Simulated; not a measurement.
## 1T-SrClI bilayer (AB) in a perpendicular field

Aim: how the 1T-SrClI bilayer (AB) screens a field along its normal, and what the field does to its bands. A positive field points along +c.

Calculated with an electronic-structure code; plane-wave DFT, PBE-D3(BJ), built-in PAW, in the first sound run; inputs show where later runs differ.

Report form: the programs' logs are mostly left out.

### Step 1. The structure

The cell holds 6 atoms: 2 I, 2 Sr and 2 Cl. Its edges and angles: a = 4.265 Å, b = 4.265 Å, c = 52.015 Å, α = 90.0°, β = 90.0°, γ = 120.0°. Regions: layer 1: 1T-SrClI, 3 atoms (1 I, 1 Sr and 1 Cl); layer 2: 1T-SrClI, 3 atoms (1 I, 1 Sr and 1 Cl). Vacuum lies along c.

### Step 2. Relaxation

The starting cell is a guess, so the in-plane lattice and the atoms are relaxed first, with the slab cut off from its images along the normal.

input.yaml reads:

```yaml
crystal:
  lattice:
    - [4.265215, 0.0, 0.0]
    - [-2.1326075, 3.6937845426, 0.0]
    - [0.0, 0.0, 52.0149562047]
  atoms:
    - { symbol: I, position: [0.6666666667, 0.3333333333, 0.3989237234] }
    - { symbol: Sr, position: [0.0, 0.0, 0.4400670235] }
    - { symbol: Cl, position: [0.3333333333, 0.6666666667, 0.4692396165] }
    - { symbol: I, position: [0.0, 0.0, 0.5307603835] }
    - { symbol: Sr, position: [0.3333333333, 0.6666666667, 0.5719036837] }
    - { symbol: Cl, position: [0.6666666667, 0.3333333333, 0.6010762766] }
  periodic: [true, true, false]
kpoints:
  mp_grid: { grid: [12, 12, 1] }
hamiltonian:
  xc: pbe
  dispersion: d3bj
scf:
  occupations: { method: fermi_dirac, width: 0.05 }
  convergence: { dr2_threshold: 1.0e-09 }
relax:
  f_tol: 0.004
  max_steps: 90
  cell: {}
output:
  write_potential: true
  write_density: true
  volumetric_format: npy
```

Started as:

```console
> dft run input.yaml --threads 4 --pin off --max-ram 6144MiB --backend cpu --events-out ev --progress --plain --runs-dir out
```

Wall time 4.9 min (4 threads of Arm Neoverse N1, shared host); peak memory 1.7 GiB; 20 min of CPU time.

Step by step:

```tsv
step	energy less that of the first step (eV)	largest force component (eV/Å)	volume (Å³)
1	0.0000	0.3410	819.48
2	-0.1673	0.0437	857.87
3	-0.2496	0.1140	905.53
4	-0.2659	0.0801	932.88
5	-0.2613	0.1773	948.27
6	-0.2687	0.0125	934.53
7	-0.2687	0.0053	936.72
8	-0.2687	0.0007	937.07
9*	-0.2703	0.0007	937.07
```

Relaxation steps marked * repeat the geometry before them on a plane-wave basis chosen anew for their cell, so energy and pressure can jump there. Relaxation step 5 was tried and not accepted.

The run keeps the 6 symmetry operations that it works with, so distortions that break them were not tested.

```tsv
cell as run	before	after	change
a (Å)	4.265	4.561	+6.9 %
b (Å)	4.265	4.561	+6.9 %
```

The atoms that moved most (Å, along periodic axes as changes of fractional coordinates times the final cell, across vacuum about the mean position):

```tsv
atom	dx	dy	dz	length
I1	0.000	0.000	0.558	0.558
Cl6	0.000	0.000	-0.554	0.554
Sr2	0.000	0.000	0.341	0.341
Sr5	0.000	0.000	-0.339	0.339
I4	0.000	0.000	-0.108	0.108
Cl3	0.000	0.000	0.101	0.101
```

Final coordinates:

```xyz
6
Lattice="4.5610 0.0000 0.0000 -2.2805 3.9499 0.0000 0.0000 0.0000 52.0150" Properties=species:S:1:pos:R:3
I     2.2805    1.3166   21.3082
Sr    0.0000    0.0000   23.2315
Cl    0.0000    2.6333   24.5087
I     0.0000    0.0000   27.4991
Sr    0.0000    2.6333   29.4087
Cl    2.2805    1.3166   30.7113
```

This step gave:

| Item | Value |
| --- | --- |
| gap on the k-mesh | 3.490 eV |

The lattice constant a goes from 4.265 to 4.561 Å.

### Step 3. Single point, field 0, start network

A sawtooth potential applies the field, turning back in the middle of the vacuum. With the dipole correction the typed value is the field outside the slab. The induced dipole is small, so the SCF threshold is tight.

The cell differs from the one that the last finished run ended in (c 52.015 → 27.403 Å).

input.yaml reads:

```yaml
crystal:
  lattice:
    - [4.5609539516, 0.0, 0.0]
    - [-2.2804769758, 3.9499019876, 0.0]
    - [0.0, 0.0, 27.4031543806]
  atoms:
    - { symbol: I, position: [0.6666666667, 0.3333333333, 0.3284293434] }
    - { symbol: Sr, position: [0.0, 0.0, 0.3986152414] }
    - { symbol: Cl, position: [0.3333333333, 0.6666666667, 0.4452228742] }
    - { symbol: I, position: [0.0, 0.0, 0.5543476705] }
    - { symbol: Sr, position: [0.3333333333, 0.6666666667, 0.6240356841] }
    - { symbol: Cl, position: [0.6666666667, 0.3333333333, 0.6715706566] }
kpoints:
  mp_grid: { grid: [12, 12, 1] }
  band_path:
    path: [[0, 0, 0], [0.5, 0, 0], [0.33333333, 0.33333333, 0], [0, 0, 0]]
    npoints: 16
hamiltonian:
  xc: pbe
  dispersion: d3bj
scf:
  occupations: { method: fermi_dirac, width: 0.05 }
  convergence: { dr2_threshold: 1.0e-10 }
efield:
  axis: 3
  dipole_correction: true
  ramp_position: 0.97
  ramp_width: 0.06
  amplitude: 0
output:
  dos: { projected: true, e_range: [-6, 5] }
  bader: true
  write_potential: true
  write_density: true
  volumetric_format: npy
  elf: true
```

Elapsed: 56 s, on 4 threads; peak memory 1.3 GiB; 3.7 min of CPU time.

Numbers from this step:

* gap on the k-mesh: 3.491 eV
* dipole along the normal: 0.1620 e·Å
* gap along the path: 3.491 eV
* smallest direct gap along the path: 3.491 eV
* step between the vacuum levels: -1.627 eV
* ionisation energy, upper face: 5.331 eV
* electron affinity, upper face: 1.841 eV
* ionisation energy, lower face: 6.958 eV
* gap, the smaller of path and mesh: 3.491 eV

Running mean over a fixed 2.7 Å (it still follows the layers) of the planar mean; the ramp of the sawtooth is left out. The electron's electrostatic potential energy less the Fermi level by z:

z (Å), electron's electrostatic potential energy less the Fermi level (eV) and a bar from the least value:
```
        4       5.21 ##############################
        5       5.21 ##############################
        6       5.17 ##############################
        7       4.44 ############################
        8       2.39 #######################
        9      -0.13 ################
       10      -4.28 ######
       11      -5.80 ##
       12      -4.31 ######
       13       0.17 #################
       14       1.25 ####################
       15      -0.56 ###############
       16      -4.67 #####
       17      -6.54 
       18      -5.92 ##
       19      -0.88 ##############
       20       2.39 #######################
       21       3.53 ##########################
       22       3.58 ##########################
       23       3.58 ##########################
       24       3.58 ##########################
```

The density of states has structure finer than the step of the table below, so its rows give means over 0.2 eV, whole bins alone (the curve runs from -6 to 3.21 eV). Peaks (eV: height): -4.90: 27.0, -4.73: 17.0, -4.21: 34.8, -4.07: 46.0, -3.60: 15.7, -3.22: 34.0, -2.31: 21.5.

Table of density of states by energy, zero at the Fermi level of the run, which the smearing sets inside the gap; means over each step:

```tsv
energy (eV)	density of states (states/eV a cell)
-5.6	0
-5.4	1.54
-5.2	7.15
-5.0	7.80
-4.8	13.0
-4.6	2.78
-4.4	5.92
-4.2	14.3
-4.0	9.68
-3.8	0
-3.6	6.04
-3.4	3.01
-3.2	14.9
-3.0	5.54
-2.8	7.72
-2.6	2.31
-2.4	8.46
-2.2	8.63
-2.0	3.83
-1.8	1.69
-1.6	0
-1.4	0
-1.2	0
-1.0	0
-0.8	0
-0.6	0
-0.4	0
-0.2	0
0.0	0
0.2	0
0.4	0
0.6	0
0.8	0
1.0	0
1.2	0
1.4	0
1.6	0
1.8	1.62
2.0	3.64
2.2	3.73
2.4	2.67
2.6	1.59
2.8	7.50
3.0	7.04
```

Projected DOS per atom over height of the atomic layer and energy from the Fermi level. Layers: I Sr Cl I Sr Cl from below.

Ten even steps from '0' (0.0 states/eV) to '9' (8.4 states/eV), each cell a mean:
```
000000
000000
000000
000000
000000
000000
000000
000000
000000
000000
000000
000000
400000
700000
300300
001700
000200
009100
003001
000009
000003
000000
```
Columns: height of the atomic layer (Å) from 9 to 18.4 (not evenly spaced); rows upwards: energy from the Fermi level (eV) from -5.96 to 3.22.

Electronic bands along the path, in eV, zero at the Fermi level of the run, which the smearing sets inside the gap:

```tsv
point	band 31	band 32	band 33	band 34	band 35	band 36	band 37	band 38
Γ	-2.72	-2.37	-1.75	-1.75	1.74	2.61	2.64	2.64
halfway	-2.90	-2.54	-2.25	-1.94	2.04	2.59	2.90	3.21
M	-3.04	-2.93	-2.31	-2.11	1.76	2.71	3.40	3.77
halfway	-3.23	-2.85	-2.38	-2.29	2.11	3.05	3.14	3.55
K	-3.27	-2.72	-2.62	-2.35	2.56	2.89	3.31	3.48
halfway	-3.02	-2.61	-2.25	-2.08	2.26	2.65	2.91	3.17
Γ	-2.72	-2.37	-1.75	-1.75	1.74	2.61	2.64	2.64
```

Valence density in the ca plane at fractional y = 0.000, with atoms of Sr and I within 0.2 Å of it. It is the smooth field of the valence electrons, not physical close to the nuclei.

Values in units of 1e0 e/Å³, 7 rows by 16 columns, each cell a mean:
```
0.0 0.0 0.0 0.0 0.0 0.0 0.4 2.2 0.8 0.0 0.3 5.5 2.9 0.1 0.0 0.0
0.0 0.0 0.0 0.0 0.0 0.1 0.1 0.5 0.2 0.0 0.1 0.5 0.4 0.1 0.0 0.0
0.0 0.0 0.0 0.0 0.0 0.2 0.1 0.1 0.1 0.1 0.0 0.1 0.1 0.1 0.1 0.1
0.0 0.0 0.0 0.0 0.1 0.2 0.2 0.1 0.1 0.1 0.0 0.0 0.0 0.1 0.2 0.1
0.0 0.0 0.0 0.0 0.0 0.1 0.1 0.1 0.1 0.1 0.0 0.1 0.1 0.1 0.1 0.1
0.0 0.0 0.0 0.0 0.0 0.0 0.2 1.0 0.3 0.0 0.1 1.0 0.7 0.1 0.0 0.0
0.0 0.0 0.0 0.0 0.0 0.0 0.5 2.3 1.0 0.0 0.3 8.3 4.3 0.2 0.0 0.0
```
Columns run along c (16.0 Å, from fractional 0.13 to 0.71 of the cell), rows up along a (4.6 Å). Atoms in or near the plane, at fractional coordinates: Sr at (0.40, 0.00), I at (0.55, 0.00).

Electrostatic potential energy in the ca plane at fractional y = 0.000, with atoms of Sr and I within 0.2 Å of it. With pseudopotentials it is smooth inside the atoms' cores, unlike the true potential.

Ten even steps from '0' (-29 eV) to '9' (5 eV), each cell a mean:
```
99999999999999998730000378998636973589999999
99999999999999998751002678999843334789999999
99999999999999999876556789999976557888889999
99999999999999999988778899999998888888888999
99999999999999988999889999999999998887788899
99999999999999888899999999999999998877778899
99999999999999888999999999999999998877788899
99999999999999999988888899999999998888888999
99999999999999999887667889999987778888888999
99999999999999999864224789999863335888899999
99999999999999998740000478999734753689999999
99999999999999998620000378998638983589999999
```
Columns run along c (16.0 Å, from fractional 0.13 to 0.71 of the cell; values clipped at the 3rd and 97th percentile), rows up along a (4.6 Å). Atoms in or near the plane, at fractional coordinates: Sr at (0.40, 0.00), I at (0.55, 0.00).

ELF in the ca plane at fractional y = 0.000, with atoms of Sr and I within 0.2 Å of it. It is the smooth field of the valence electrons, not physical close to the nuclei.

Values, 7 rows by 16 columns, each cell a mean:
```
0.00 0.00 0.00 0.00 0.02 0.05 0.38 0.68 0.59 0.05 0.65 0.46 0.54 0.52 0.03 0.01
0.00 0.00 0.00 0.02 0.19 0.41 0.21 0.46 0.19 0.07 0.39 0.72 0.71 0.23 0.08 0.18
0.00 0.00 0.00 0.10 0.50 0.73 0.53 0.07 0.37 0.37 0.08 0.41 0.31 0.05 0.20 0.52
0.00 0.00 0.01 0.14 0.58 0.76 0.64 0.12 0.55 0.50 0.03 0.07 0.06 0.06 0.24 0.62
0.00 0.00 0.00 0.07 0.42 0.68 0.42 0.08 0.25 0.27 0.15 0.59 0.49 0.07 0.16 0.43
0.00 0.00 0.00 0.01 0.11 0.26 0.21 0.67 0.30 0.04 0.50 0.67 0.69 0.33 0.05 0.09
0.00 0.00 0.00 0.00 0.01 0.02 0.44 0.51 0.64 0.06 0.68 0.42 0.48 0.56 0.04 0.01
```
Columns run along c (16.0 Å, from fractional 0.13 to 0.71 of the cell), rows up along a (4.6 Å). Atoms in or near the plane, at fractional coordinates: Sr at (0.40, 0.00), I at (0.55, 0.00).

The gap is 3.49 eV, with the valence edge 5.33 eV and the conduction edge 1.84 eV under the upper vacuum level. Spin-orbit coupling, left out in this run, matters for the bands of elements this heavy.

### Step 4. Atoms held, field 0.1 V/Å

Changes to input.yaml since step 3:

```diff
@@ -26,8 +26,6 @@
   dipole_correction: true
-  ramp_position: 0.97
-  ramp_width: 0.06
-  amplitude: 0
+  ramp_position: 0.9533
+  ramp_width: 0.0799
+  amplitude: 0.1
 output:
-  dos: { projected: true, e_range: [-6, 5] }
-  bader: true
   write_potential: true
@@ -35,2 +33 @@
   volumetric_format: npy
-  elf: true
```

It took 48 s on 4 threads; peak memory 1.2 GiB; 3.2 min of CPU time.

The dipole is 0.246 e·Å, 0.0843 e·Å from its value without field, and the gap 3.744 eV.

### Step 5. Single point, field -0.1 V/Å

Changes to input.yaml since step 4:

```diff
@@ -28,3 +28,3 @@
   ramp_width: 0.0799
-  amplitude: 0.1
+  amplitude: -0.1
 output:
```

Run time: 49 s. Hardware: 4 threads; peak memory 1.2 GiB; 3.2 min of CPU time.

The dipole is 0.0777 e·Å, -0.0843 e·Å from its value without field, and the gap 3.202 eV.

### Step 6. Atoms held, field 0.5 V/Å

Changes to input.yaml since step 5:

```diff
@@ -26,5 +26,5 @@
   dipole_correction: true
-  ramp_position: 0.9533
-  ramp_width: 0.0799
-  amplitude: -0.1
+  ramp_position: 0.8937
+  ramp_width: 0.1991
+  amplitude: 0.5
 output:
```

Run time: 49 s. Hardware: 4 threads; peak memory 1.1 GiB.

The dipole is 0.584 e·Å, 0.422 e·Å from its value without field, and the gap 4.487 eV.

### Step 7. Single point, field -0.3 V/Å

Changes to input.yaml since step 6:

```diff
@@ -26,6 +26,8 @@
   dipole_correction: true
-  ramp_position: 0.8937
-  ramp_width: 0.1991
-  amplitude: 0.5
+  ramp_position: 0.9507
+  ramp_width: 0.0852
+  amplitude: -0.3
 output:
+  dos: { projected: true, e_range: [-6, 5] }
+  bader: true
   write_potential: true
@@ -33 +35,2 @@
   volumetric_format: npy
+  elf: true
```

Run time: 60 s. Hardware: 4 threads; peak memory 1.3 GiB; 3.9 min of CPU time.

The dipole is -0.0910 e·Å, -0.253 e·Å from its value without field, and the gap 2.569 eV.

### Step 8. Response, atoms held

This step: plane-wave DFT, PBE-D3(BJ), built-in PAW; response to a field along the normal, atoms held.

The dipoles give the slope, and the difference of two potentials shows where the field is screened.

Numbers from this step:

```yaml
equivalent_conductor_thickness_p_eps_0ae: 8.466 Å
distance_between_the_outer_atoms: 9.403 Å
```

Table of dipole of the cell by applied field:

```tsv
applied field (V/Å)	dipole of the cell (e·Å)
-0.300	-0.0910
-0.100	0.0777
0.000	0.162
0.100	0.246
0.500	0.584
```

Local field over the applied field, running mean. From the potentials at -0.1 and 0.1 V/Å; running mean over 2.5 Å. The local field over applied field by z:

```tsv
z (Å)	local field over applied field
4.5	0.999
5.0	0.996
5.5	0.988
6.0	0.965
6.5	0.908
7.0	0.799
7.5	0.646
8.0	0.479
8.5	0.327
9.0	0.223
9.5	0.195
10.0	0.215
10.5	0.249
11.0	0.285
11.5	0.318
12.0	0.359
12.5	0.412
13.0	0.451
13.5	0.449
14.0	0.407
14.5	0.330
15.0	0.245
15.5	0.202
16.0	0.210
16.5	0.238
17.0	0.271
17.5	0.303
18.0	0.342
18.5	0.416
19.0	0.530
19.5	0.665
20.0	0.797
20.5	0.903
21.0	0.963
21.5	0.987
22.0	0.996
22.5	0.999
23.0	1.000
```

Electrons, planar mean, per unit field. The induced electron density by z:

```tsv
z (Å)	induced electron density (e/Å³ per V/Å)
4.5	4.3e-6
5.0	1.5e-5
5.5	5.0e-5
6.0	1.6e-4
6.5	4.6e-4
7.0	0.00121
7.5	0.00258
8.0	0.00329
8.5	0.00157
9.0	5.5e-4
9.5	-3.7e-4
10.0	-0.00137
10.5	-8.0e-4
11.0	3.2e-4
11.5	2.5e-4
12.0	-3.6e-4
12.5	-0.00113
13.0	-0.00180
13.5	9.1e-6
14.0	0.00221
14.5	0.00188
15.0	0.00120
15.5	-2.2e-4
16.0	-9.9e-4
16.5	-0.00119
17.0	-7.6e-5
17.5	6.1e-4
18.0	-1.9e-4
18.5	-8.9e-4
19.0	-0.00232
19.5	-0.00259
20.0	-0.00131
20.5	-5.0e-4
21.0	-1.7e-4
21.5	-5.2e-5
22.0	-1.5e-5
22.5	-4.2e-6
23.0	-1.1e-6
```

The smaller of the gaps on the path and on the k-mesh, counted as 0 under 0.03 eV; in a wide-gap layer a fall can come from a state in the tilted vacuum. The gap by applied field:

```tsv
applied field (V/Å)	gap (eV)
-0.300	2.57
-0.100	3.20
0.000	3.49
0.100	3.74
0.500	4.49
```

By hand: between -0.1 and 0.1 V/Å the dipole changes by 0.1686 e·Å, a slope of 0.8428 e·Å²/V. A perfect conductor of thickness t has p = ε₀AEt, so t = 180.95 × 0.8428 / 18.015 = 8.47 Å (e/ε₀ = 180.95 V·Å, A in Å²).

The induced dipole is that of a conductor 8.47 Å thick.

### Step 9. Relaxing in the field, field 0.1 V/Å

This step: plane-wave DFT, PBE-D3(BJ), built-in PAW.

Now the atoms may follow the field. A weak field makes forces of meV/Å to tens of meV/Å, so the force tolerance is set well below the usual one.

input.yaml, the sections that differ from step 7:

```yaml
kpoints:
  mp_grid: { grid: [12, 12, 1] }
efield:
  axis: 3
  dipole_correction: true
  ramp_position: 0.9533
  ramp_width: 0.0799
  amplitude: 0.1
relax:
  f_tol: 0.001
  max_steps: 60
output:
  write_potential: true
  write_density: true
  volumetric_format: npy
# crystal, hamiltonian, scf: as in step 7
```

The job ended after 72 s (4 threads; peak memory 1.1 GiB; 4.7 min of CPU time).

Relaxation path:

```tsv
step	energy less that of the first step (eV)	largest force component (eV/Å)
1	0.0000	0.0626
2	-0.0006	0.0227
3	-0.0007	0.0007
4	-0.0007	0.0007
5	-0.0007	0.0001
```

Forces are held to the 6 operations that the run works with; a distortion that breaks them can't arise in this run.

The atoms that moved most (Å):

```tsv
atom	dx	dy	dz	length
Sr2	0.000	0.000	0.013	0.013
Cl6	0.000	0.000	-0.012	0.012
I4	0.000	0.000	-0.007	0.007
I1	0.000	0.000	0.006	0.006
```

The relaxed structure:

```xyz
6
Lattice="4.5610 0.0000 0.0000 -2.2805 3.9499 0.0000 0.0000 0.0000 27.4032" Properties=species:S:1:pos:R:3
I     2.2805    1.3166    9.0058
Sr    0.0000    0.0000   10.9367
Cl    0.0000    2.6333   12.1996
I     0.0000    0.0000   15.1840
Sr    0.0000    2.6333   17.1015
Cl    2.2805    1.3166   18.3909
```

This step gave:

```
gap on the k-mesh       : 3.650 eV
dipole along the normal : 0.2603 e·Å
```

The relaxation took 5 steps and lowered the energy by 7.1e-4 eV; the largest force on the free atoms ends at 1.4e-4 eV/Å.

The dipole is 0.260 e·Å, 0.0984 e·Å from its value without field, and the gap on the mesh 3.650 eV.

### Step 10. Field on, atoms free, field -0.1 V/Å

The opposite sign, again from the field-free geometry; the difference of the two cancels what relaxes without a field.

Changes to input.yaml since step 9:

```diff
@@ -25,3 +25,3 @@
   ramp_width: 0.0799
-  amplitude: 0.1
+  amplitude: -0.1
 relax:
```

It took 52 s on 4 threads; peak memory 1 GiB; 3.4 min of CPU time.

Relaxation path:

```tsv
step	energy less that of the first step (eV)	largest force component (eV/Å)
1	0.0000	0.0626
2	-0.0006	0.0224
3	-0.0007	0.0009
```

Forces are held to the 6 operations that the run works with; a distortion that breaks them can't arise in this run.

The atoms that moved most (Å):

```tsv
atom	dx	dy	dz	length
Sr2	0.000	0.000	-0.012	0.012
Cl6	0.000	0.000	0.011	0.011
```

Final coordinates:

```xyz
6
Lattice="4.5610 0.0000 0.0000 -2.2805 3.9499 0.0000 0.0000 0.0000 27.4032" Properties=species:S:1:pos:R:3
I     2.2805    1.3166    8.9961
Sr    0.0000    0.0000   10.9116
Cl    0.0000    2.6333   12.2029
I     0.0000    0.0000   15.1958
Sr    0.0000    2.6333   17.0980
Cl    2.2805    1.3166   18.4140
```

Numbers from this step:

| Quantity | Value |
| --- | --- |
| gap on the k-mesh | 3.318 eV |
| dipole along the normal | 0.06367 e·Å |

The relaxation took 3 steps and lowered the energy by 7.0e-4 eV; the largest force on the free atoms ends at 8.5e-4 eV/Å.

The dipole is 0.0637 e·Å, -0.0983 e·Å from its value without field, and the gap on the mesh 3.318 eV.

(Part 1 of 2 ends here.)

[Logs are printed without paths, hosts, clocks, repeated set-up lines and the standing remarks that a program may print on its own settings, such as how far it seeks lower states.]

[Hosts, paths, dates, database ids (printed as entryN), source tags and the programs' standing remarks are cut or masked in the printed files.]

[Maps of the electrostatic potential energy from the program leave out the sawtooth potential of an applied field or a dipole correction, so their vacuum need not be flat; planar profiles and work functions include it.]

[The density of states shown here was stored with 400 of the rows of the run's finer table, so its peaks can read low, often by over a quarter, or be missed, and its means over a window can be off by a tenth or more.]
